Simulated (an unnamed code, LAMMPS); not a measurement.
# Site preference of a vacancy of Cd in amorphous Zn21Cd9Te14Se16 (60 atoms), part 2 of 3

Aim: make a vacancy of Cd at several sites of amorphous Zn21Cd9Te14Se16 (60 atoms), relax each, and compare their energies.

unnamed code; Kohn-Sham DFT, r2SCAN, PAW (set soft_1), plane waves.

The cell: 21 Zn, 9 Cd, 14 Te and 16 Se. The quench rate of 10 K/ps is many orders above laboratory rates. The network of bonds at the start is that of the classical potential that made the cell. The Brillouin zone is sampled at Γ only, in a cell whose shortest periodic width is 12 Å. The levels lack spin–orbit coupling.

So far. Step 2 (Single point at the start): The r.m.s. force at the start is 0.35 eV/Å.

## (3) Relaxation

With the cell held, the atoms are moved downhill towards a nearby minimum.

input.yaml

```yaml
crystal:
  lattice:
    - [11.979, 0.0, 0.0]
    - [0.0, 11.979, 0.0]
    - [0.0, 0.0, 11.979]
  atoms:
    [... the 60 atom lines of step 2 ...]
kpoints:
  mp_grid: { grid: [1, 1, 1] }
hamiltonian:
  xc: r2scan
  pseudopotentials: { kind: paw, paw: { folder: soft_1 } }
scf:
  occupations: { method: fermi_dirac, width: 0.05 }
output:
  forces: true
relax:
  f_tol: 0.05
  max_steps: 120
```

The run is started by

```sh
$ dft run input.yaml --threads 4 --pin off --max-ram 15872MiB --backend cpu --events-out ev --progress --plain --runs-dir out
```

Numbers of over 12 decimals in the logs are rounded to 6 here.

Log:

```text
[...]
Crystal: 60 atoms, lattice volume = 1718.944 Å³
Basis set: ecut = 500 eV, 43723 PW (Γ), exchange–correlation on 360×360×360 points (64 copies of the dense FFT grid, shifted against one another)
Bands: 548, of which v1, the nominal top of the filled ones, is band 456 counted from 1 (455 counted from 0)
Symmetry: 1 space group operations
[...]
k-points: 1
[...]
SCF iter   1: F=—  HF=-329871.635128 eV  |F-HF|=—  |Δ(HF+E_count)|=         —  Δρ=5.26e-2  dr2=1.04e2  dr2_τ=2.75e-1  ethr=3.10e-3  ⟨swp⟩=6.0  Hψ=2214  notcnv=0  defer=70
[...]
SCF iter  13: F=-329854.773422 eV  HF=-329854.773456 eV  |F-HF|=3.38e-5  |Δ(HF+E_count)|=   5.10e-6  Δρ=3.24e-5  dr2=3.82e-5  dr2_τ=1.85e-7  ethr=6.85e-9  ⟨swp⟩=3.0  Hψ=1682  notcnv=0
SCF 1 converged in 13 iterations: F = -329854.773422 eV  dr2 = 3.82e-5
[...]
relax step   1: F+E_penalty+E_count = -329854.77342244 eV  Δ(F+E_penalty+E_count) = +0.000e0 eV  max|allowed force component| = 1.270e0 eV/Å  Δτ_max = 0.0000 Å  (13 SCF iters, dr2 threshold 6.25e-5 eV, accepted)
[... from here on, the SCF cycles and remarks between the steps are left out ...]
relax step   2: F+E_penalty+E_count = -329856.32219856 eV  Δ(F+E_penalty+E_count) = -1.549e0 eV  max|allowed force component| = 5.040e-1 eV/Å  Δτ_max = 0.1949 Å  (9 SCF iters, dr2 threshold 1.00e-4 eV, accepted)
relax step   3: F+E_penalty+E_count = -329857.13343938 eV  Δ(F+E_penalty+E_count) = -8.112e-1 eV  max|allowed force component| = 5.367e-1 eV/Å  Δτ_max = 0.1966 Å  (11 SCF iters, dr2 threshold 1.59e-5 eV, accepted)
relax step   4: F+E_penalty+E_count = -329857.71449933 eV  Δ(F+E_penalty+E_count) = -5.811e-1 eV  max|allowed force component| = 6.747e-1 eV/Å  Δτ_max = 0.1914 Å  (10 SCF iters, dr2 threshold 4.54e-5 eV, accepted)
relax step   5: F+E_penalty+E_count = -329858.21454669 eV  Δ(F+E_penalty+E_count) = -5.000e-1 eV  max|allowed force component| = 6.982e-1 eV/Å  Δτ_max = 0.1957 Å  (7 SCF iters, dr2 threshold 1.00e-4 eV, accepted)
relax step   6: F+E_penalty+E_count = -329858.65156251 eV  Δ(F+E_penalty+E_count) = -4.370e-1 eV  max|allowed force component| = 4.514e-1 eV/Å  Δτ_max = 0.1951 Å  (7 SCF iters, dr2 threshold 1.00e-4 eV, accepted)
relax step   7: F+E_penalty+E_count = -329859.10112520 eV  Δ(F+E_penalty+E_count) = -4.496e-1 eV  max|allowed force component| = 4.349e-1 eV/Å  Δτ_max = 0.2000 Å  (7 SCF iters, dr2 threshold 8.52e-5 eV, accepted)
relax step   8: F+E_penalty+E_count = -329859.42694709 eV  Δ(F+E_penalty+E_count) = -3.258e-1 eV  max|allowed force component| = 2.385e-1 eV/Å  Δτ_max = 0.1906 Å  (7 SCF iters, dr2 threshold 7.91e-5 eV, accepted)
relax step   9: F+E_penalty+E_count = -329859.68899674 eV  Δ(F+E_penalty+E_count) = -2.620e-1 eV  max|allowed force component| = 2.629e-1 eV/Å  Δτ_max = 0.1923 Å  (8 SCF iters, dr2 threshold 1.71e-5 eV, accepted)
relax step  10: F+E_penalty+E_count = -329859.90026417 eV  Δ(F+E_penalty+E_count) = -2.113e-1 eV  max|allowed force component| = 1.853e-1 eV/Å  Δτ_max = 0.1902 Å  (7 SCF iters, dr2 threshold 2.08e-5 eV, accepted)
relax step  11: F+E_penalty+E_count = -329860.13166409 eV  Δ(F+E_penalty+E_count) = -2.314e-1 eV  max|allowed force component| = 1.544e-1 eV/Å  Δτ_max = 0.1954 Å  (7 SCF iters, dr2 threshold 1.71e-5 eV, accepted)
relax step  12: F+E_penalty+E_count = -329860.34493624 eV  Δ(F+E_penalty+E_count) = -2.133e-1 eV  max|allowed force component| = 1.965e-1 eV/Å  Δτ_max = 0.1915 Å  (8 SCF iters, dr2 threshold 1.18e-5 eV, accepted)
relax step  13: F+E_penalty+E_count = -329860.53500236 eV  Δ(F+E_penalty+E_count) = -1.901e-1 eV  max|allowed force component| = 1.253e-1 eV/Å  Δτ_max = 0.1919 Å  (7 SCF iters, dr2 threshold 2.68e-5 eV, accepted)
relax step  14: F+E_penalty+E_count = -329860.68060321 eV  Δ(F+E_penalty+E_count) = -1.456e-1 eV  max|allowed force component| = 1.387e-1 eV/Å  Δτ_max = 0.1950 Å  (8 SCF iters, dr2 threshold 6.38e-6 eV, accepted)
relax step  15: F+E_penalty+E_count = -329860.81707089 eV  Δ(F+E_penalty+E_count) = -1.365e-1 eV  max|allowed force component| = 2.077e-1 eV/Å  Δτ_max = 0.1908 Å  (8 SCF iters, dr2 threshold 7.82e-6 eV, accepted)
relax step  16: F+E_penalty+E_count = -329860.95914532 eV  Δ(F+E_penalty+E_count) = -1.421e-1 eV  max|allowed force component| = 2.146e-1 eV/Å  Δτ_max = 0.1950 Å  (7 SCF iters, dr2 threshold 4.32e-5 eV, accepted)
relax step  17: F+E_penalty+E_count = -329860.99689014 eV  Δ(F+E_penalty+E_count) = -3.774e-2 eV  max|allowed force component| = 5.364e-1 eV/Å  Δτ_max = 0.1951 Å  (7 SCF iters, dr2 threshold 4.61e-5 eV, accepted)
relax step  18: F+E_penalty+E_count = -329861.07960395 eV  Δ(F+E_penalty+E_count) = -8.271e-2 eV  max|allowed force component| = 2.773e-1 eV/Å  Δτ_max = 0.2000 Å  (7 SCF iters, dr2 threshold 1.00e-4 eV, accepted)
relax step  19: F+E_penalty+E_count = -329861.16425133 eV  Δ(F+E_penalty+E_count) = -8.465e-2 eV  max|allowed force component| = 1.556e-1 eV/Å  Δτ_max = 0.1950 Å  (7 SCF iters, dr2 threshold 2.06e-5 eV, accepted)
relax step  20: F+E_penalty+E_count = -329861.21496483 eV  Δ(F+E_penalty+E_count) = -5.071e-2 eV  max|allowed force component| = 1.715e-1 eV/Å  Δτ_max = 0.1949 Å  (8 SCF iters, dr2 threshold 6.47e-6 eV, accepted)
relax step  21: F+E_penalty+E_count = -329861.23666554 eV  Δ(F+E_penalty+E_count) = -2.170e-2 eV  max|allowed force component| = 1.492e-1 eV/Å  Δτ_max = 0.1038 Å  (8 SCF iters, dr2 threshold 9.27e-6 eV, accepted)
relax step  22: F+E_penalty+E_count = -329861.25641910 eV  Δ(F+E_penalty+E_count) = -1.975e-2 eV  max|allowed force component| = 9.853e-2 eV/Å  Δτ_max = 0.0935 Å  (7 SCF iters, dr2 threshold 1.68e-5 eV, accepted)
relax step  23: F+E_penalty+E_count = -329861.30003514 eV  Δ(F+E_penalty+E_count) = -4.362e-2 eV  max|allowed force component| = 1.630e-1 eV/Å  Δτ_max = 0.1962 Å  (8 SCF iters, dr2 threshold 4.23e-6 eV, accepted)
relax step  24: F+E_penalty+E_count = -329861.36171198 eV  Δ(F+E_penalty+E_count) = -6.168e-2 eV  max|allowed force component| = 1.449e-1 eV/Å  Δτ_max = 0.1951 Å  (7 SCF iters, dr2 threshold 1.16e-5 eV, accepted)
[...]
relax step  28: F+E_penalty+E_count = -329861.51829121 eV  Δ(F+E_penalty+E_count) = -1.315e-2 eV  max|allowed force component| = 1.203e-1 eV/Å  Δτ_max = 0.2000 Å  (11 SCF iters, accepted)
[...]
relax step  37: F+E_penalty+E_count = -329861.89735970 eV  Δ(F+E_penalty+E_count) = -4.237e-2 eV  max|allowed force component| = 9.692e-2 eV/Å  Δτ_max = 0.1952 Å  (8 SCF iters, dr2 threshold 6.45e-6 eV, accepted)
relax step  38: F+E_penalty+E_count = -329861.94380056 eV  Δ(F+E_penalty+E_count) = -4.644e-2 eV  max|allowed force component| = 9.587e-2 eV/Å  Δτ_max = 0.1953 Å  (8 SCF iters, dr2 threshold 7.79e-6 eV, accepted)
relax step  39: F+E_penalty+E_count = -329861.98969467 eV  Δ(F+E_penalty+E_count) = -4.589e-2 eV  max|allowed force component| = 1.306e-1 eV/Å  Δτ_max = 0.1951 Å  (8 SCF iters, dr2 threshold 7.62e-6 eV, accepted)
relax step  40: F+E_penalty+E_count = -329862.01927021 eV  Δ(F+E_penalty+E_count) = -2.958e-2 eV  max|allowed force component| = 1.488e-1 eV/Å  Δτ_max = 0.1972 Å  (8 SCF iters, dr2 threshold 1.67e-5 eV, accepted)
relax step  41: F+E_penalty+E_count = -329862.03374789 eV  Δ(F+E_penalty+E_count) = -1.448e-2 eV  max|allowed force component| = 8.149e-2 eV/Å  Δτ_max = 0.0798 Å  (7 SCF iters, dr2 threshold 2.22e-5 eV, accepted)
relax step  42: F+E_penalty+E_count = -329862.04539312 eV  Δ(F+E_penalty+E_count) = -1.165e-2 eV  max|allowed force component| = 9.319e-2 eV/Å  Δτ_max = 0.0643 Å  (9 SCF iters, accepted)
relax step  43: F+E_penalty+E_count = -329862.05535965 eV  Δ(F+E_penalty+E_count) = -9.967e-3 eV  max|allowed force component| = 8.704e-2 eV/Å  Δτ_max = 0.0570 Å  (8 SCF iters, dr2 threshold 2.60e-6 eV, accepted)
relax step  44: F+E_penalty+E_count = -329862.06790977 eV  Δ(F+E_penalty+E_count) = -1.255e-2 eV  max|allowed force component| = 7.480e-2 eV/Å  Δτ_max = 0.2000 Å  (8 SCF iters, dr2 threshold 6.61e-6 eV, accepted)
relax step  45: F+E_penalty+E_count = -329862.07340053 eV  Δ(F+E_penalty+E_count) = -5.491e-3 eV  max|allowed force component| = 4.882e-2 eV/Å  Δτ_max = 0.0318 Å  (7 SCF iters, dr2 threshold 4.13e-6 eV, accepted)
relax step  46: F+E_penalty+E_count = -329862.07340117 eV  Δ(F+E_penalty+E_count) = -6.409e-7 eV  max|allowed force component| = 4.882e-2 eV/Å  Δτ_max = 0.0000 Å  (4 SCF iters, accepted)
[...]
SCF iter   2: F=-329862.073401 eV  HF=-329862.073401 eV  |F-HF|=1.55e-8  |Δ(HF+E_count)|=   9.60e-9  Δρ=7.01e-7  dr2=1.86e-8  dr2_τ=1.40e-10  ethr=4.16e-12  ⟨swp⟩=4.0  Hψ=1412  notcnv=0
SCF 47 converged in 2 iterations: F = -329862.073401 eV  dr2 = 1.86e-8
SCF converged after 2 iterations
Free energy (F): -329862.073401 eV
[...]
Internal energy: -329862.073388 eV  (E = F + TS)
E sigma→0 (E₀):  -329862.073395 eV
Entropy (-TS):   -0.000013 eV (-0.000 meV/atom)
Fermi energy:    6.909091 eV
[...]
--- Forces (eV/Å), atoms counted from 1 ---
  atom   1  Zn    -0.00299750    -0.00330421     0.01384017
  atom   2  Zn    -0.00049153     0.00238979     0.00251953
  atom   3  Zn     0.00503452     0.00262821     0.01295748
  atom   4  Zn     0.00533142    -0.00220051    -0.00516647
  atom   5  Zn    -0.01704115    -0.01871212     0.00860377
  atom   6  Zn    -0.00596268     0.00138376     0.00115398
  atom   7  Zn    -0.00059167    -0.00761985    -0.00452425
  atom   8  Zn     0.01679787     0.00342392     0.03456122
  atom   9  Zn    -0.00137149    -0.00738322    -0.00085087
  atom  10  Zn    -0.00642825     0.00209429     0.00328944
  atom  11  Zn     0.01495787     0.00241438    -0.00976489
  atom  12  Zn    -0.00366426     0.00000342    -0.00809154
  atom  13  Zn     0.00724932    -0.00939744    -0.00036524
  atom  14  Zn     0.00300994    -0.00222656     0.00247975
[...]
atom  59  Se    -0.00682047     0.00575147    -0.00283045
  atom  60  Se     0.02675796    -0.00158497    -0.00280163
  max |Σ_I F_I| component: 6.41e-5 eV/Å
--- Relaxed structure (46 steps of the walk, 46 accepted, 0 SCFs on fresh bases) ---
  F+E_penalty+E_count = -329862.07340117 eV   max|allowed force component| = 4.882e-2 eV/Å
  atoms:
    - { symbol: Zn, position: [0.684982, 0.208686, 0.129377] }
    - { symbol: Zn, position: [0.817067, 0.948162, 0.724874] }
    - { symbol: Zn, position: [0.659667, 0.710722, 0.860709] }
    - { symbol: Zn, position: [0.988514, 0.512096, 0.424374] }
[...]
- { symbol: Se, position: [0.324047, 0.310881, 0.908181] }
```

Wall time 45 min (4 threads of Arm Neoverse V1, shared host); peak memory 5.3 GiB; 3 h of CPU time.

The relaxation converged after 46 steps, 7.30 eV below its start, with a largest force component of 0.049 eV/Å.

## (4) Single point at the relaxed geometry

The electronic structure is read at the final geometry, in a run of its own.

input.yaml

```yaml
crystal:
  lattice:
    - [11.979, 0.0, 0.0]
    - [0.0, 11.979, 0.0]
    - [0.0, 0.0, 11.979]
  atoms:
    - { symbol: Zn, position: [0.68498, 0.20869, 0.12938] }
    - { symbol: Zn, position: [0.81707, 0.94816, 0.72487] }
    - { symbol: Zn, position: [0.65967, 0.71072, 0.86071] }
    - { symbol: Zn, position: [0.98851, 0.5121, 0.42437] }
    - { symbol: Zn, position: [0.47495, 0.1369, 0.40604] }
    - { symbol: Zn, position: [0.97266, 0.21341, 0.24161] }
    [... 48 atom lines left out ...]
    - { symbol: Se, position: [0.85002, 0.80246, 0.39253] }
    - { symbol: Se, position: [0.30135, 0.17404, 0.3035] }
    - { symbol: Se, position: [0.30902, 0.41072, 0.5711] }
    - { symbol: Se, position: [0.00305, 0.55918, 0.22145] }
    - { symbol: Se, position: [0.14105, 0.64539, 0.46523] }
    - { symbol: Se, position: [0.32405, 0.31088, 0.90818] }
kpoints:
  mp_grid: { grid: [1, 1, 1] }
hamiltonian:
  xc: r2scan
  pseudopotentials: { kind: paw, paw: { folder: soft_1 } }
scf:
  occupations: { method: fermi_dirac, width: 0.05 }
output:
  forces: true
  stress: true
  populations: true
  dos:
    method: { smearing: { sigma: 0.1 } }
    de: 0.1
    projected: { site_lists: { Cd: [Cd], Se: [Se], Te: [Te], Zn: [Zn] } }
  eigenvalues: true
  write_density: true
  write_potential: true
  volumetric_format: npy
  elf: true
```

Log:

```text
[...]
Crystal: 60 atoms, lattice volume = 1718.944 Å³
Basis set: ecut = 500 eV, 43723 PW (Γ), exchange–correlation on 360×360×360 points (64 copies of the dense FFT grid, shifted against one another)
Bands: 548, of which v1, the nominal top of the filled ones, is band 456 counted from 1 (455 counted from 0)
Symmetry: 1 space group operations
[...]
k-points: 1
[...]
SCF iter   1: F=—  HF=-329876.899276 eV  |F-HF|=—  |Δ(HF+E_count)|=         —  Δρ=5.06e-2  dr2=6.96e1  dr2_τ=2.33e-1  ethr=3.10e-3  ⟨swp⟩=6.0  Hψ=2214  notcnv=0  defer=71
[...]
SCF iter  14: F=-329862.073396 eV  HF=-329862.073396 eV  |F-HF|=1.29e-8  |Δ(HF+E_count)|=   4.84e-7  Δρ=1.81e-6  dr2=5.53e-8  dr2_τ=5.61e-10  ethr=1.10e-11  ⟨swp⟩=22.0  Hψ=5213  notcnv=0
SCF 1 converged in 14 iterations: F = -329862.073396 eV  dr2 = 5.53e-8
[...]
SCF converged after 14 iterations
Free energy (F): -329862.073396 eV
[...]
Internal energy: -329862.073383 eV  (E = F + TS)
E sigma→0 (E₀):  -329862.073389 eV
Entropy (-TS):   -0.000013 eV (-0.000 meV/atom)
Fermi energy:    6.909042 eV
[...]
--- Forces (eV/Å), atoms counted from 1 ---
  atom   1  Zn    -0.00313231    -0.00370481     0.01377502
  atom   2  Zn    -0.00049696     0.00258594     0.00265348
  atom   3  Zn     0.00500959     0.00248003     0.01310740
  atom   4  Zn     0.00545860    -0.00234572    -0.00469646
  atom   5  Zn    -0.01710719    -0.01853737     0.00878978
  atom   6  Zn    -0.00564069     0.00176133     0.00170588
  atom   7  Zn    -0.00053776    -0.00775266    -0.00456137
  atom   8  Zn     0.01690421     0.00323702     0.03438818
  atom   9  Zn    -0.00117913    -0.00777509    -0.00090850
  atom  10  Zn    -0.00647961     0.00192718     0.00317752
  atom  11  Zn     0.01509706     0.00246553    -0.00994795
  atom  12  Zn    -0.00371535    -0.00001483    -0.00779337
  atom  13  Zn     0.00706030    -0.00948335    -0.00073341
  atom  14  Zn     0.00307870    -0.00229997     0.00240428
[...]
atom  59  Se    -0.00695810     0.00587380    -0.00252314
  atom  60  Se     0.02669276    -0.00151116    -0.00235409
  max |Σ_I F_I| component: 3.23e-5 eV/Å
--- Stress (GPa, compression-positive) ---
        0.806692      -0.095051      -0.134599
       -0.095051       0.453139      -0.593554
       -0.134599      -0.593555      -0.438845
  P = ⅓ Tr σ = 0.2737 GPa (2.737 kbar)
--- Band table (eV) ---
[...]
--- Löwdin populations: 60 sites ---
  site symbol       q [e]
     0     Zn     10.8123
     1     Zn     10.7388
     2     Zn     10.9038
[...]
59     Se     17.0610
  spilling = 0.006527 (of n_electrons = 912.000000)
```

Elapsed: 2.1 min, on 4 threads; peak memory 5.3 GiB.

The run gave:

- free energy: -329862.0734 eV
- free energy per atom: -5497.7012 eV/atom
- SCF cycles: 14
- pressure: 0.2737 GPa
- r.m.s. force component: 0.01011 eV/Å
- longest force: 0.06922 eV/Å
- Fermi energy: 6.909 eV
- gap (highest filled to lowest empty level): 1.225 eV
- spilling of the projection: 0.006527

Löwdin charges by element and coordination (they lack the spilled electrons, 0.099 e an atom on average):

| element | coordination | atoms | mean charge (e) | spread | least | most |
| --- | --- | --- | --- | --- | --- | --- |
| Cd | all | 9 | 1.13 | 0.148 | 0.720 | 1.25 |
| Cd | 3 | 1 | 0.720 | 0 | 0.720 | 0.720 |
| Cd | 4 | 8 | 1.18 | 0.033 | 1.14 | 1.25 |
| Se | all | 16 | -1.08 | 0.025 | -1.12 | -1.04 |
| Se | 3 | 2 | -1.04 | 0.005 | -1.05 | -1.04 |
| Se | 4 | 14 | -1.09 | 0.0214 | -1.12 | -1.05 |
| Te | all | 14 | -0.870 | 0.184 | -1.02 | -0.335 |
| Te | 3 | 7 | -0.846 | 0.211 | -0.984 | -0.335 |
| Te | 4 | 6 | -0.874 | 0.153 | -0.988 | -0.540 |
| Te | 5 | 1 | -1.02 | 0 | -1.02 | -1.02 |
| Zn | all | 21 | 1.20 | 0.0648 | 0.976 | 1.30 |
| Zn | 3 | 9 | 1.16 | 0.0785 | 0.976 | 1.24 |
| Zn | 4 | 12 | 1.23 | 0.0269 | 1.19 | 1.30 |

States in the cell by windows of 1 eV, zero at the Fermi level; the larger projections on atomic orbitals stand beside the total:

| from (eV) | to (eV) | total | Zn d | Se p | Cd d | Te p | Zn s | Te s |
| --- | --- | --- | --- | --- | --- | --- | --- | --- |
| -14 | -13 | 20.2 | 0.6 | 0.1 | 0.4 | 0.1 | 0.9 | 0.2 |
| -13 | -12 | 4.2 | 0.1 | 0.0 | 0.1 | 0.1 | 0.2 | 3.4 |
| -12 | -11 | 23.3 | 0.8 | 0.1 | 1.2 | 0.3 | 1.2 | 19.0 |
| -11 | -10 | 0.5 | 0.0 | 0.0 | 0.0 | 0.0 | 0.0 | 0.4 |
| -10 | -9 | 71.8 | 0.5 | 0.9 | 68.8 | 0.6 | 0.2 | 0.7 |
| -9 | -8 | 32.2 | 13.6 | 0.6 | 17.1 | 0.2 | 0.1 | 0.3 |
| -8 | -7 | 194.3 | 186.8 | 3.2 | 0.6 | 1.2 | 0.7 | 0.8 |
| -7 | -6 | 2.0 | 1.6 | 0.2 | 0.0 | 0.0 | 0.1 | 0.0 |
| -6 | -5 | 30.7 | 1.9 | 12.6 | 0.3 | 6.0 | 6.9 | 0.6 |
| -5 | -4 | 27.2 | 1.0 | 11.0 | 0.3 | 7.5 | 3.0 | 0.7 |
| -4 | -3 | 33.5 | 0.8 | 17.2 | 0.3 | 11.6 | 1.0 | 0.3 |
| -3 | -2 | 45.1 | 1.0 | 23.2 | 0.3 | 17.3 | 0.6 | 0.2 |
| -2 | -1 | 37.7 | 0.7 | 12.5 | 0.4 | 21.7 | 0.5 | 0.2 |
| -1 | 0 | 5.5 | 0.1 | 1.3 | 0.0 | 2.7 | 0.3 | 0.1 |
| 0 | 1 | 2.9 | 0.0 | 0.3 | 0.0 | 0.8 | 0.7 | 0.2 |
| 1 | 2 | 17.7 | 0.0 | 1.8 | 0.0 | 3.1 | 3.7 | 0.3 |
| 2 | 3 | 28.7 | 0.0 | 3.2 | 0.0 | 3.4 | 7.0 | 0.3 |
| 3 | 4 | 32.2 | 0.0 | 2.5 | 0.0 | 2.5 | 5.7 | 0.2 |
| 4 | 5 | 38.0 | 0.0 | 1.4 | 0.0 | 1.4 | 2.6 | 0.1 |

Between -26 and -14 eV lie 12 more states.

The stored curve holds about 540 of the 912 electrons; the rest, give or take the few that broadening carries across the Fermi level, lie in deeper levels below its range.

The levels nearest the highest filled one (over half full), pooled over k-points and spins:

| level less the highest filled one (eV) | occupation |
| --- | --- |
| -0.584 | 2 |
| -0.534 | 2 |
| -0.398 | 2 |
| -0.349 | 2 |
| -0.255 | 2 |
| 0 | 2 |
| 1.23 | 0 |
| 1.65 | 0 |
| 1.83 | 0 |
| 2.02 | 0 |
| 2.20 | 0 |
| 2.32 | 0 |

Electrostatic potential energy in the ac plane at fractional y = 0.508, with atoms of Zn and Cd and Te and Se within 0.2 Å of it. With pseudopotentials it is smooth inside the atoms' cores, unlike the true potential.

Ten even steps from '0' (-27 eV) to '9' (11 eV), each cell a mean:
```
6679999999852124799999999999999987
1126999999731002589999999999999861
9932899999842113689889999999999722
6613899999976456886435799999999831
2258999999999899851341379999999974
8899999999999999822994179999999998
9999999999999999851231489999999999
9999999888999999986546899999889999
9999998777889999888899999864357999
9999998877788988546899998514513799
9999999988888985000589998328951699
7899999999999985101589999612314787
0379999999999998767899999975568620
0058999999999999988999999999998400
0279999999999999999999999999998610
5789999999999999998777899999999875
7899999889999999985222479999999988
4579998888999999973000268999999875
4468998888875557874101368999999854
4579999889845864787544689999999865
8899999999747984799988888889999887
8999999999864546899999876789998667
8999999999998788999999987789997546
8999999999987678999999998899998778
```
Columns run along a (12.0 Å; values clipped at the 3rd and 97th percentile), rows up along c (12.0 Å). Atoms in or near the plane, at fractional coordinates: Zn at (0.99, 0.42), Cd at (0.40, 0.92), Cd at (0.60, 0.25), Te at (0.58, 0.77), Te at (0.02, 0.88), Te at (0.82, 0.56), Se at (0.39, 0.15).

Valence density in the ac plane at fractional y = 0.508, with atoms of Zn and Cd and Te and Se within 0.2 Å of it. It is the smooth field of the valence electrons, not physical close to the nuclei.

Ten steps, logarithmic in the rise over the least value, from '0' (0 e/Å³) to '9' (28 e/Å³), each cell a mean:
```
2111000000025664100000000000000111
5532100000147986200000000000000123
8863100000136775211100000000000135
7752100000012332112222100000000125
3321000000000000124665210000000112
1110000000000000125886310000000011
0000000000000000124664210000000000
0000000000000000012222100001111000
0000000111110000011110000122321100
0000000111111001121100001246752100
0000000011111012353100001258873110
1000000000100001343100001235642111
5210000000000000121100000112221235
9510000000000000011000000000001269
6310000000000000000000000000000146
2100000000000000001111000000000012
2110000000000000012565310000000011
3211000000000110015898520000000122
4321000111112322114787520000000123
3211000001136873211343211000000123
1100000000137984210001111110000112
1000000000123442100000111110001111
0000000000011211000000111110001121
1000000000001211000000001100000111
```
Columns run along a (12.0 Å), rows up along c (12.0 Å). Atoms in or near the plane, at fractional coordinates: Zn at (0.99, 0.42), Cd at (0.40, 0.92), Cd at (0.60, 0.25), Te at (0.58, 0.77), Te at (0.02, 0.88), Te at (0.82, 0.56), Se at (0.39, 0.15).

The highest filled and lowest empty levels differ by 1.23 eV (at Γ alone); a semilocal functional tends to put such gaps too low. In a disordered cell it changes from sample to sample, and tail or defect levels can set it. Mean Löwdin charges: Cd +1.13, Se -1.08, Te -0.87, Zn +1.20 e (they miss 0.65 % of the electrons, so they add up to more than the cell's charge). The largest share in the top eV of filled states is Te p (64 % of the projected weight), and in the lowest eV of empty states Te p (34 % of the projected weight).

[end of part 2 of 3]

[Logs are printed without paths, hosts, clocks, repeated set-up lines and the standing remarks that a program may print on its own settings, such as how far it seeks lower states.]

[Hosts, paths, dates, database ids (printed as entryN), source tags and the programs' standing remarks are cut or masked in the printed files.]
